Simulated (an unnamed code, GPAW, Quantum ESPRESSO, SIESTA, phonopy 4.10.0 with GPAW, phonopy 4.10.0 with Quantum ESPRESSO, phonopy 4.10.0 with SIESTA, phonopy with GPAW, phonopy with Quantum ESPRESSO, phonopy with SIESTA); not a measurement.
# LiOs (Pm-3m): modes at Γ in several programs

Aim: the zone-centre modes of LiOs (Pm-3m) from the forces on displaced atoms, in more than one program.

Main program and level: Quantum ESPRESSO 7.5; DFT LDA, scalar-relativistic, plane waves, JTH PAW pseudopotentials (first level).

Most raw output is cut from this account.

The structure was built from a prototype and need not be the compound's stable phase.

## (1) The starting structure

Symmetry: Pm-3m, No. 221, cubic system. The conventional cell has a = 3.219 Å, b = 3.219 Å, c = 3.219 Å, α = 90.00°, β = 90.00°, γ = 90.00°. Nearest to Li lie 8 Os at 2.79 Å. Nearest to Os lie 8 Li at 2.79 Å. Farther neighbours are not listed.

Coordinates:

```cif
data_structure
_symmetry_space_group_name_H-M 'P 1'
_symmetry_Int_Tables_number 1
_cell_length_a 3.2187
_cell_length_b 3.2187
_cell_length_c 3.2187
_cell_angle_alpha 90.000
_cell_angle_beta 90.000
_cell_angle_gamma 90.000
_cell_volume 33.34
loop_
_atom_site_label
_atom_site_type_symbol
_atom_site_fract_x
_atom_site_fract_y
_atom_site_fract_z
_atom_site_occupancy
Li1 Li 0.00000 0.00000 0.00000 1
Os2 Os 0.50000 0.50000 0.50000 1
```

## (2) A probe with smearing

A cheap run with smearing and empty bands tells whether the crystal has a gap, which sets the smearing width and the k meshes later on.

This step: DFT LDA, scalar-relativistic, plane waves, PAW; PAW set soft_1 (unnamed code).

input.yaml reads:

```yaml
crystal:
  lattice:
    - [3.21867337, 0.0, 0.0]
    - [0.0, 3.21867337, 0.0]
    - [0.0, 0.0, 3.21867337]
  atoms:
    - { symbol: Li, position: [0.0, 0.0, 0.0] }
    - { symbol: Os, position: [0.5, 0.5, 0.5] }
kpoints:
  mp_grid: { grid: [6, 6, 6] }
hamiltonian:
  xc: lda
  pseudopotentials: { kind: paw, paw: { folder: soft_1 }, xc_functional: pbe }
scf:
  occupations: { method: gaussian, width: 0.1 }
output:
  forces: true
  stress: true
  eigenvalues: true
```

On the command line:

```bash
dft run input.yaml --threads 4 --pin off --max-ram 9216MiB --backend cpu --events-out ev --progress --plain --runs-dir out
```

The job ended after 0.33 s (4 threads of Arm Neoverse V2, shared host; peak memory 0.26 GiB; 0.74 s of CPU time).

Numbers from this step:

| Quantity | Value |
| --- | --- |
| pressure | -28.14 GPa |
| volume per atom | 16.67 Å³ |
| gap on the k-mesh | 0 eV |

No gap opens on this mesh, so smearing is kept; the start stands at -28 GPa.

## (3) Relaxing the cell, Quantum ESPRESSO LDA

A level has its own equilibrium cell, which is sought here; levels that aren't relaxed below take the first one's cell. Plane waves with JTH PAW potentials: the basis doesn't move with the atoms and converges with the cutoff.

This step: DFT LDA, scalar-relativistic, plane waves, JTH PAW pseudopotentials (Quantum ESPRESSO 7.5).

relax.py reads:

```python
import os
import numpy as np
from ase.io import read, write
from ase.calculators.espresso import Espresso, EspressoProfile
from ase.constraints import FixSymmetry
from ase.optimize import BFGS
from ase.filters import FrechetCellFilter

def calculator(label):
    return Espresso(profile=EspressoProfile(command='mpirun -n 4 pw.x -nk 4', pseudo_dir=os.path.abspath('pseudo')), directory=label,
                    pseudopotentials={'Li': 'Li.upf', 'Os': 'Os.upf'}, kpts=(14, 14, 14),
                    input_data=dict(ecutwfc=68.0, ecutrho=340.0, occupations='smearing', smearing='fd', degauss=0.00735, conv_thr=1e-10,
                                    mixing_beta=0.7, electron_maxstep=200, tprnfor=True, tstress=True, disk_io='none'))

atoms = read('POSCAR')
atoms.set_constraint(FixSymmetry(atoms, symprec=1e-3))
atoms.calc = calculator('relax')
opt = BFGS(FrechetCellFilter(atoms), trajectory='relax.traj')
if not opt.run(fmax=0.002, steps=80):
    raise RuntimeError('relaxation not converged')
print('cell', atoms.cell.cellpar().round(4), 'volume per atom', round(atoms.get_volume() / len(atoms), 4))
```

POSCAR reads:

```
Li Os
 1.0000000000000000
     3.2186733699999999    0.0000000000000000    0.0000000000000000
     0.0000000000000000    3.2186733699999999    0.0000000000000000
     0.0000000000000000    0.0000000000000000    3.2186733699999999
 Li  Os 
   1   1
Direct
  0.0000000000000000  0.0000000000000000  0.0000000000000000
  0.5000000000000000  0.5000000000000000  0.5000000000000000
```

On the command line:

```bash
python relax.py
```

The steps of the relaxation:

```
step  energy less that of the first step (eV)  volume (Å³)
   1                                   0.0000        33.34
   2                                  -0.3582        31.30
   3                                  -1.3811        23.19
   4                                  -1.3864        22.27
   5                                  -1.3893        22.62
   6                                  -1.3893        22.61
```

```
     cell as run  before  after   change
           a (Å)   3.219  2.828  -12.2 %
           b (Å)   3.219  2.828  -12.2 %
           c (Å)   3.219  2.828  -12.2 %
volume (Å³/atom)   16.67  11.30  -32.2 %
```

The relaxed structure:

```cif
data_structure
_symmetry_space_group_name_H-M 'P 1'
_symmetry_Int_Tables_number 1
_cell_length_a 2.8276
_cell_length_b 2.8276
_cell_length_c 2.8276
_cell_angle_alpha 90.000
_cell_angle_beta 90.000
_cell_angle_gamma 90.000
_cell_volume 22.61
loop_
_atom_site_label
_atom_site_type_symbol
_atom_site_fract_x
_atom_site_fract_y
_atom_site_fract_z
_atom_site_occupancy
Li1 Li 0.00000 0.00000 0.00000 1
Os2 Os 0.50000 0.50000 0.50000 1
```

Worked out from the results:

- volume per atom: 11.30 Å³

The cutoff is raised for this step, since the stress converges more slowly than the forces and a low one would shrink the cell.

## (4) Forces on displaced atoms, Quantum ESPRESSO LDA (own cell)

At the zone centre all cells move alike, so single atoms of the unit cell are moved, by 0.02 Å along the few directions that symmetry leaves unlike.

forces.py reads:

```python
import os
import numpy as np
from ase.io import read, write
from ase.calculators.espresso import Espresso, EspressoProfile
from glob import glob

def calculator(label):
    return Espresso(profile=EspressoProfile(command='mpirun -n 4 pw.x -nk 4', pseudo_dir=os.path.abspath('pseudo')), directory=label,
                    pseudopotentials={'Li': 'Li.upf', 'Os': 'Os.upf'}, kpts=(14, 14, 14),
                    input_data=dict(ecutwfc=50.0, ecutrho=250.0, occupations='smearing', smearing='fd', degauss=0.00735, conv_thr=1e-10,
                                    mixing_beta=0.7, electron_maxstep=200, tprnfor=True, tstress=False, disk_io='none'))

forces = []
for name in sorted(glob('POSCAR-*')):
    atoms = read(name, format='vasp')
    atoms.calc = calculator(name.replace('POSCAR', 'disp'))
    forces.append(atoms.get_forces())
    print(name, 'energy', round(atoms.get_potential_energy(), 6), 'eV  largest force', round(float(abs(forces[-1]).max()), 5), 'eV/A', flush=True)
np.save('forces.npy', np.array(forces))
```

POSCAR reads:

```
Li Os
 1.0000000000000000
     2.8275849000000006    0.0000000000000000    0.0000000000000000
     0.0000000000000000    2.8275849000000006    0.0000000000000000
     0.0000000000000000    0.0000000000000000    2.8275849000000006
 Li  Os 
   1   1
Direct
  0.0000000000000000  0.0000000000000000  0.0000000000000000
  0.5000000000000000  0.5000000000000000  0.5000000000000000
```

displace.py reads:

```python
import phonopy
from phonopy.interface.calculator import read_crystal_structure, write_supercells_with_displacements

cell, info = read_crystal_structure('POSCAR', interface_mode='vasp')
ph = phonopy.Phonopy(cell, supercell_matrix=[1, 1, 1], primitive_matrix='P')
ph.generate_displacements(distance=0.02)
write_supercells_with_displacements('vasp', ph.supercell, ph.supercells_with_displacements)
ph.save('phonopy_disp.yaml')
print(len(ph.supercells_with_displacements), 'displaced supercells of', len(ph.supercell), 'atoms')
```

On the command line:

```bash
python displace.py
python forces.py
```

The largest force component is 0.16 eV/Å. The forces are taken at 50 Ry, well under the cutoff of the relaxation, so they carry a larger basis error.

## (5) From forces to phonons, Quantum ESPRESSO LDA (own cell)

Forces over shifts give the constants, symmetry fills in the rest, and the drift of the forces is removed so that the acoustic modes vanish at Γ.

phonons.py reads:

```python
import numpy as np
import phonopy

ph = phonopy.load('phonopy_disp.yaml', produce_fc=False, is_nac=False)
f = np.load('forces.npy')
ph.forces = f - f.mean(axis=1, keepdims=True)
ph.produce_force_constants()
ph.symmetrize_force_constants()
ph.run_qpoints([[0, 0, 0]])
print('THz', np.round(ph.qpoints.frequencies[0], 3))
ph.set_irreps([0, 0, 0], degeneracy_tolerance=0.05)
ph.show_irreps()
```

On the command line:

```bash
python phonons.py
```

Worked out from the results:

```
highest optical zone-centre mode (no LO-TO term) : 573.0 cm⁻¹
lowest optical zone-centre mode                  : 573.0 cm⁻¹
```

No LO-TO term; unit eigenvectors of the mass-weighted matrix. Modes at Γ, with each element's share of the kinetic energy:

```
mode  frequency (cm⁻¹)  symmetry  Li %  Os %
   1               0.0       T1u     4    96
   2               0.0       T1u     4    96
   3               0.0       T1u     4    96
   4             573.0       T1u    96     4
   5             573.0       T1u    96     4
   6             573.0       T1u    96     4
```

Displacements in mode 4 (573.0 cm⁻¹), the largest set to 1:
```
Li1  0.00  0.00  1.00
Os2  0.00  0.00 -0.04
```

The lowest optical mode at Γ lies at 573 cm⁻¹.

## (6) Displaced cells, GPAW LDA

Plane waves don't move with the atoms and converge with the cutoff; the PAW setups add fixed atomic parts.

This step: DFT LDA, scalar-relativistic, plane waves, GPAW PAW setups (GPAW 26.7.0).

forces.py reads:

```python
import os
import numpy as np
from ase.io import read, write
from gpaw import GPAW, PW, FermiDirac
from glob import glob
from ase.parallel import parprint, world

def calculator(label):
    return GPAW(mode=PW(650), xc='LDA', kpts={'size': (14, 14, 14), 'gamma': True}, occupations=FermiDirac(0.1),
                convergence={'forces': 1e-4, 'density': 1e-7}, maxiter=200, txt=label + '.txt')

forces = []
for name in sorted(glob('POSCAR-*')):
    atoms = read(name, format='vasp')
    atoms.calc = calculator(name.replace('POSCAR', 'disp'))
    forces.append(atoms.get_forces())
    parprint(name, 'energy', round(atoms.get_potential_energy(), 6), 'eV  largest force', round(float(abs(forces[-1]).max()), 5), 'eV/A', flush=True)
if world.rank == 0:
    np.save('forces.npy', np.array(forces))
```

POSCAR is that of step 4.

displace.py is that of step 4.

On the command line:

```bash
python displace.py
mpirun -n 4 gpaw python forces.py
```

Numbers from this step:

```yaml
net_force_left_over_by_displaced_cell: 0, 0 eV/Å
```

The largest force component is 0.17 eV/Å.

## (7) From forces to phonons, GPAW LDA

phonons.py is that of step 5.

On the command line:

```bash
python phonons.py
```

Worked out from the results:

| Quantity | Value |
| --- | --- |
| highest optical zone-centre mode (no LO-TO term) | 583.1 cm⁻¹ |
| lowest optical zone-centre mode | 583.1 cm⁻¹ |

No LO-TO term; unit eigenvectors of the mass-weighted matrix. The modes at Γ (shares of kinetic energy by element, %):

```
mode  frequency (cm⁻¹)  symmetry  Li %  Os %
   1               0.0       T1u     4    96
   2               0.0       T1u     4    96
   3               0.0       T1u     4    96
   4             583.1       T1u    96     4
   5             583.1       T1u    96     4
   6             583.1       T1u    96     4
```

The highest optical mode goes from 573 cm⁻¹ in the first level to 583 cm⁻¹ in the same cell.

## (8) Side by side: Quantum ESPRESSO LDA JTH PAW 50 (own cell) and GPAW LDA 650

Both runs label their modes, so like is set beside like.

Numbers from this step:

```yaml
root_mean_square_difference: 10.11 cm⁻¹
largest_difference: 10.11 cm⁻¹
```

Optical modes, paired by symmetry label. Frequencies side by side, by row:

```
q (reciprocal lattice)  mode  Quantum ESPRESSO LDA JTH PAW 50 (own cell) (cm⁻¹)  GPAW LDA 650 (cm⁻¹)
                 0 0 0     4                                                573                583.1
                 0 0 0     5                                                573                583.1
                 0 0 0     6                                                573                583.1
```

The largest difference on the solved modes is 10.1 cm⁻¹, 1.8 % of the first level's highest frequency, on a mode that goes from 573 to 583 cm⁻¹.

## (9) Displaced cells, SIESTA LDA DZP

Strictly confined atomic orbitals (DZP) keep the basis small; forces then carry an error of the basis and a ripple from the real-space grid.

This step: DFT LDA, numerical atomic orbitals (DZP), PseudoDojo norm-conserving pseudopotentials converted to PSML (SIESTA 5.4.2).

forces.py reads:

```python
import os
import numpy as np
from ase.io import read, write
from ase.units import Rydberg
from ase.calculators.siesta import Siesta
from ase.calculators.siesta.parameters import Species
from glob import glob

def calculator(label):
    return Siesta(label='siesta', directory=label, command='mpirun -n 4 siesta < PREFIX.fdf > PREFIX.out', xc='PW92', basis_set='DZP',
                  energy_shift=0.01 * Rydberg, mesh_cutoff=800 * Rydberg, spin='non-polarized', pseudo_path=os.path.abspath('pseudo'), symlink_pseudos=True,
                  species=[Species(symbol=e, basis_set='DZP', pseudopotential=e + '.psml') for e in ['Li', 'Os']],
                  fdf_arguments={'kgrid.MonkhorstPack': ['14 0 0 0.0', '0 14 0 0.0', '0 0 14 0.0'], 'SCF.DM.Tolerance': 1e-6, 'MaxSCFIterations': 200, 'SCF.MustConverge': True,
                                 'ElectronicTemperature': '0.1 eV', 'SCF.Mixer.Weight': 0.2, 'SCF.Mixer.History': 8, 'Diag.ParallelOverK': True, 'PAO.Polarization.NonPerturbative': True,
                                 'Grid.CellSampling': ['0.5 0.5 0.0', '0.5 0.0 0.5', '0.0 0.5 0.5']})

forces = []
for name in sorted(glob('POSCAR-*')):
    atoms = read(name, format='vasp')
    atoms.calc = calculator(name.replace('POSCAR', 'disp'))
    forces.append(atoms.get_forces())
    print(name, 'energy', round(atoms.get_potential_energy(), 6), 'eV  largest force', round(float(abs(forces[-1]).max()), 5), 'eV/A', flush=True)
np.save('forces.npy', np.array(forces))
```

POSCAR is that of step 6.

displace.py is that of step 6.

On the command line:

```bash
python displace.py
python forces.py
```

Numbers from this step:

| Item | Value |
| --- | --- |
| net force left over, by displaced cell | 3.00e-5, 0.00174 eV/Å |

The largest force component is 0.16 eV/Å.

## (10) Force constants by phonopy, SIESTA LDA DZP

phonons.py is that of step 7.

On the command line:

```bash
python phonons.py
```

Numbers from this step:

```yaml
highest_optical_zone_centre_mode_no_lo_to_term: 571.5 cm⁻¹
lowest_optical_zone_centre_mode: 571.5 cm⁻¹
```

No LO-TO term; unit eigenvectors of the mass-weighted matrix. Modes at Γ, with each element's share of the kinetic energy:

```
mode  frequency (cm⁻¹)  symmetry  Li %  Os %
   1               0.0       T1u     4    96
   2               0.0       T1u     4    96
   3               0.0       T1u     4    96
   4             571.5       T1u    96     4
   5             571.5       T1u    96     4
   6             571.5       T1u    96     4
```

The highest optical mode goes from 573.0 cm⁻¹ in the first level to 571.5 cm⁻¹ in the same cell.

## (11) The two compared: Quantum ESPRESSO LDA JTH PAW 50 (own cell) and SIESTA LDA DZP

Modes are paired by rank here, not by symmetry.

Numbers from this step:

* root-mean-square difference: 1.49 cm⁻¹
* largest difference: 1.49 cm⁻¹

Mode numbers are those of the first run; the acoustic modes at Γ are left out. Frequencies side by side, by row:

```
q (reciprocal lattice)  mode  Quantum ESPRESSO LDA JTH PAW 50 (own cell) (cm⁻¹)  SIESTA LDA DZP (cm⁻¹)
                 0 0 0     4                                                573                  571.5
                 0 0 0     5                                                573                  571.5
                 0 0 0     6                                                573                  571.5
```

The largest difference on the solved modes is 1.49 cm⁻¹, 0.26 % of the first level's highest frequency.

## (12) All levels side by side

Results are set side by side.

Optical modes at the zone centre, no LO-TO term. Levels:

```
                                     level  volume (Å³/atom)  highest (cm⁻¹)  median (cm⁻¹)  lowest optical (cm⁻¹)  imaginary modes
Quantum ESPRESSO LDA JTH PAW 50 (own cell)              11.3             573            573                    573                0
                              GPAW LDA 650              11.3           583.1          583.1                  583.1                0
                            SIESTA LDA DZP              11.3           571.5          571.5                  571.5                0
```

The highest mode spans 571.5 to 583.1 cm⁻¹ over the rows.

## (13) Results

```yaml
space_group_after_relaxation: Pm-3m
highest_and_lowest_optical_mode_quantum_espresso_lda_jth_paw_50_own_cell: 573 and 573 cm⁻¹
highest_and_lowest_optical_mode_gpaw_lda_650: 583 and 583 cm⁻¹
highest_and_lowest_optical_mode_siesta_lda_dzp: 572 and 572 cm⁻¹
highest_optical_zone_centre_mode_no_lo_to_term_first_level: 573.0 cm⁻¹
```

With Quantum ESPRESSO LDA the optical modes of LiOs at the zone centre lie at 573 cm⁻¹, so it is stable at Γ. In the first level's cell, SIESTA LDA DZP misses Quantum ESPRESSO LDA JTH PAW 50 by 0.26 %, and GPAW LDA 650, the farthest, misses it by 1.8 % of its highest frequency (root mean square). GPAW LDA 650 and SIESTA LDA DZP stand 2.0 % apart by the same measure. Where modes are paired by rank, a crossing of modes can hide larger changes than these shares show. No row of the table has an imaginary mode at the zone centre; other wavevectors were not solved. These are harmonic frequencies at zero temperature: anharmonic shifts and linewidths and thermal expansion are left out. Spin-orbit coupling is left out, which can matter for the heavy elements here. In a metal the frequencies hang on the k mesh and the smearing, most of all near Kohn anomalies. The runs are without spin polarisation, although the cell has an odd electron count or an open d or f shell, so a magnetic state was not tested. The unnamed code's run uses PAW files made for PBE under another functional. The structure is a hypothetical one, built on a prototype. The electrons are smeared by 0.1 eV in the forces, which acts like an electron temperature; in a metal or semimetal, modes can move by several per cent with it and with the k mesh.

[Host names and launcher messages were left out of these logs when they were recorded.]

[Logs are printed without paths, hosts, clocks, repeated set-up lines and the standing remarks that a program may print on its own settings, such as how far it seeks lower states.]

[Hosts, paths, dates, database ids (printed as entryN), source tags and the programs' standing remarks are cut or masked in the printed files.]
